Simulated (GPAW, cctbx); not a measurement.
# How far are the atoms of TeRh from free atoms?

Aim: compute the bonding part of the density of TeRh, find which reflections carry it, and see how it biases an ordinary refinement.

The structure was built from the NiAs structure type, with a starting volume within about 10 % of a database entry's, and then relaxed; it need not be the stable form. All numbers below are calculated.

**1. Find the equilibrium geometry**

The density hangs on the geometry, so cell and atoms are relaxed first, with the symmetry held. The cutoff is set higher than for the density because stress converges slowly with plane waves.

Settings: GPAW 26.7.0, PBE, 570 eV, 5×5×3 k-points (along the axes of the calculation cell), Fermi–Dirac width 0.1 eV, BFGS to 0.03 eV/Å.

```text
cell
1.0
     4.057626492    0.000000000    0.000000000
    -2.028813246    3.514007622    0.000000000
     0.000000000    0.000000000    6.081196453
Te Rh
2 2
Direct
0.000000000 0.000000000 0.000000000
0.000000000 0.000000000 0.500000000
0.333333333 0.666666667 0.250000000
0.666666667 0.333333333 0.750000000
```

```console
$ OMP_NUM_THREADS=1 mpirun -n 4 gpaw python run.py > gpaw.log
```

```text
BFGS:    0      -20.401723        0.891435
BFGS:    1      -20.419761        0.875310
BFGS:    2      -20.612010        0.646537
BFGS:    3      -20.752932        0.375124
...
BFGS:    8      -21.045421        0.435524
BFGS:    9      -21.062728        0.114423
BFGS:   10      -21.063815        0.017851
cell  3.4781 3.4781 7.6498  90.00 90.00 120.00
volume 80.145 A^3, largest force 0.000 eV/A, largest stress 0.14 GPa
```

The cell moved far, while the k-mesh and basis were chosen for the start, so the final shape may be somewhat biased.

After 10 steps the volume has changed by -7.6 % and the energy by -0.662 eV; the largest stress left is 0.14 GPa. It took 97 s on 4 cores of Arm Neoverse N1 (shared host), peak memory 0.89 GiB.

Relaxed structure: P6_3/mmc (no. 194), a = 3.4781 Å, b = 3.4781 Å, c = 7.6498 Å, α = 90.00°, β = 90.00°, γ = 120.00°.

```csv
atom,mult.,x,y,z
Te1,2,0,0,0
Rh1,2,1/3,2/3,1/4
```

**2. The all-electron density**

X-rays see the whole electron density, so the PAW density is rebuilt with its core regions. Subtracting spherical free atoms from the same code cancels the cores and leaves the deformation density Δρ, the part due to bonding.

Settings: PBE, 450 eV, 8×8×3 k-points (along the axes of the calculation cell), Fermi–Dirac width 0.1 eV; primitive cell of 4 atoms.

```console
$ OMP_NUM_THREADS=1 mpirun -n 4 gpaw python run.py > gpaw.log
```

```text
|iter:   1|       0s |  -21.190772 | +0.28 |       |
|iter:   2|       1s |  -21.184732 | -1.72 | -1.34 |
|iter:   3|       3s |  -21.298414 | -1.46 | -1.37 |
...
|iter:   7|       8s |  -20.941112c| -4.79 | -2.91 |
|iter:   8|       9s |  -20.941106c| -6.12 | -3.67 |
|iter:   9|      10s |  -20.941111c| -7.48c| -4.48c|
```

```text
grid (36, 36, 80)  electrons 194.000  moved by bonding 0.744 e
deformation density beyond 0.5 A of the nuclei: max 0.152, min -0.204 e/A^3
atom        x       y       z   Voronoi charge  moment
Te1    0.0000  0.0000  0.0000      0.136       0.00
Te2    0.0000  0.0000  0.5000      0.136       0.00
Rh3    0.3333  0.6667  0.2500     -0.136       0.00
Rh4    0.6667  0.3333  0.7500     -0.136       0.00
mean inner potential of superposed free atoms 23.978 V
total magnetic moment 0.000 muB
```

Deformation density in a plane through the shortest contact of the Te atom at the origin, in 0.01 e/Å³ (clipped at ±99); x from -1.6 to 4.4 Å, y from 2.4 down to -2.4 Å:

```text
 -1  -2   .   .  -5   1   5   1  -3   .   .  -3   0   4   1  -1
  1   2   0  -7  -1   2   2  -1  -4  -3  -2  -2   0   2   1   2
  1   1   2   4   4   2   1  -1  -1   1   3   2   1   1   1   1
  1   1   2   4   3   0  -1   0   1   3   5   4   2   1   1   1
  1   1  -1  -1  -1  -3  -3   1   2   2  -1  -3   1   1   1   1
  3   2  -2  -3   .  -3  -2   3   4  -1  -8   .   8  -1   1   0
  4   4  -1   .   .   .  -1   4   4  -5   .   .   .  -7   0   1
  4   3  -2  -3   .  -2  -2   2   3   0   8   .  -7  -1   3   1
  2   1  -3  -3  -1  -1  -1   1   1   1   1  -5  -3   3   4   1
  1   0  -1   0   3   4   2   1   1   1   1   0   1   3   2  -2
 -1  -1   1   2   4   4   2   1   1   1   1   0   1   0  -1  -4
 -4  -1   2   2  -1  -7   0   2   1   1   0  -1  -1  -1  -2  -2
 -3   1   5   2  -5   .   .  -2  -2   1   0  -1  -1  -1   0   2
```

Atoms in or within 0.15 Å of the plane: Te (0.0, 0.0), Rh (2.8, 0.0) Å. Dots mark points within about 0.45 Å of a nucleus; large values next to them are atomic features.

Rh gains most (-0.14 e) and Te loses most (+0.14 e), as electronegativity suggests. Such charges fall far short of formal ones, since overlapping free atoms already put density on their neighbours. Along the shortest contact from the Te atom at the map's origin, Te–Rh at 2.77 Å, Δρ is +0.05 e/Å³ at the midpoint: a modest build-up. Point values carry grid noise of about 0.01 e/Å³. The run needed 9 iterations, 19 s.

**3. From the density to structure factors**

The Fourier components of Δρ, added to those of the free atoms, give the static X-ray structure factors; the Mott–Bethe relation turns them into the Fourier components V of the potential that fast electrons feel.

```text
static structure factors of the conventional cell: F in electrons, V (Mott-Bethe) in volts
   h  k  l      d  |F| table  |F| free   |F| DFT   change   |V| free  |V| DFT  change %
   0  0  2  3.8249    12.023    12.139    11.845   -0.294     1.557    1.803     15.8
   1  0  0  3.0121    49.501    49.616    49.555   -0.060     4.870    4.901      0.6
   1  0  1  2.8027    64.689    64.588    64.554   -0.034     5.999    6.015      0.3
   1  0  2  2.3664   117.304   117.304   117.143   -0.160    10.152   10.203      0.5
   1  0  3  1.9462    56.969    56.913    56.684   -0.229     4.556    4.605      1.1
   0  0  4  1.9124   141.459   141.430   141.093   -0.338    10.996   11.067      0.6
   1  1  0  1.7390   136.019   136.002   135.837   -0.165    10.032   10.060      0.3
   1  0  4  1.6145    40.984    40.985    41.015    0.030     2.686    2.681     -0.2
   1  1  2  1.5831    10.756    10.749    10.884    0.135     0.466    0.447     -4.1
   2  0  0  1.5061    39.861    39.839    39.815   -0.025     2.486    2.489      0.1
   2  0  1  1.4777    50.030    50.052    49.921   -0.132     3.483    3.499      0.5
   2  0  2  1.4013    94.796    94.799    94.864    0.065     6.087    6.080     -0.1
   1  0  5  1.3641    47.938    47.985    48.061    0.077     3.188    3.180     -0.3
   2  0  3  1.2968    46.616    46.678    46.725    0.047     3.007    3.002     -0.2
```

The largest X-ray change is -0.34 e on 004, 0.2 % of |F|. For electrons V goes as (Z − F)/g², so a change of F counts against Z − F, which is small at low angle and wherever the atoms' terms cancel: |V| of 002 moves by +15.8 % (1.56 to 1.80 V) against -2.4 % in |F|. The tabulated Hartree–Fock atoms differ from the free DFT atoms by up to 0.12 e, so the choice of reference atom matters too.

**4. The functional ladder**

The same geometry is run with other functionals, to see whether the bonding signal is larger than the spread between approximations. Free atoms are LDA for LDA and PBE otherwise; meta-GGAs and hybrids keep PBE cores. Any other changed setting is in the row's label.

| run | ΔF 004 (e) | ΔF 002 (e) | ΔF 103 (e) | q(Rh) (e) | moved (e) | time |
| --- | --- | --- | --- | --- | --- | --- |
| PBE | -0.338 | -0.294 | -0.229 | -0.136 | 0.744 | 19 s |
| LDA | -0.351 | -0.299 | -0.235 | -0.140 | 0.733 | 20 s |
| SCAN | -0.351 | -0.318 | -0.237 | -0.152 | 0.791 | 59 s |

At the base's settings ΔF(004) spans -0.351 to -0.338 e, a spread of 4 % of the PBE value; over the three listed reflections the spread is at most 8 %, so sign and size hold across the functionals. Times are from shared hosts.

**5. What a spherical-atom refinement makes of it**

Routine crystallography fits spherical atoms. To see the bias, intensities are simulated from tabulated atoms plus the DFT change ΔF, so that bonding alone can misfit (3466 reflections of the full sphere, merged to the counts below, to 0.45 Å, 1 % proportional noise plus counting noise, assumed isotropic U as listed, Δρ smeared by the mean U) and refined with cctbx over different ranges.

| range | data | R1 | GooF | U Te1 (true 0.0072) | U Rh1 (true 0.0076) | largest shift (Å) | Δρ max, min (e/Å³) |
| --- | --- | --- | --- | --- | --- | --- | --- |
| all data | 212 | 0.0028 | 0.94 | 0.0072 | 0.0076 | 0.0000 | 0.41, -0.21 |
| low resolution, d > 0.84 | 39 | 0.0026 | 1.03 | 0.0072 | 0.0076 | 0.0000 | 0.16, -0.08 |
| high order, d < 0.75 | 159 | 0.0029 | 0.93 | 0.0072 | 0.0076 | 0.0000 | 0.21, -0.20 |
| occupancies free, d > 0.7 | 64 | 0.0026 | 0.97 | 0.0072 | 0.0076 | 0.0000 | 0.23, -0.10 |

With all data GooF is 0.94, so at this noise the bonding hardly shows; the top residual peak lies 2.01 Å from Rh and 2.01 Å from Rh. No U is off by more than 3 s.u. at low resolution. Symmetry fixes every coordinate, so the shifts are zero by construction. With Te1 held at 1 and the scale free, the other occupancies refine to Rh1 1.000(0.001), within three s.u. of full.

**6. Answer**

Bonding moves 0.74 e in the primitive cell of TeRh and changes the structure factors of the conventional cell in the table above by at most 0.34 e (004, 0.2 %), and among reflections above 2 % of the strongest by up to 2.4 % (002). The shortest bond, Te–Rh, has Δρ = +0.05 e/Å³ at its midpoint. At the base's settings ΔF(004) spans -0.351 to -0.338 e, a spread of 4 % of the PBE value; over the three listed reflections the spread is at most 8 %, so sign and size hold across the functionals. With all data GooF is 0.94, so at this noise the bonding hardly shows. Limits: static density, frozen cores, no spin–orbit coupling.

[Outputs are excerpts: Python notices, other lines and further rows are left out; steps that failed or that the build refused (PBEsol, TPSS) are not shown.]

[Logs are printed without paths, hosts, clocks, repeated set-up lines and the standing remarks that a program may print on its own settings, such as how far it seeks lower states.]
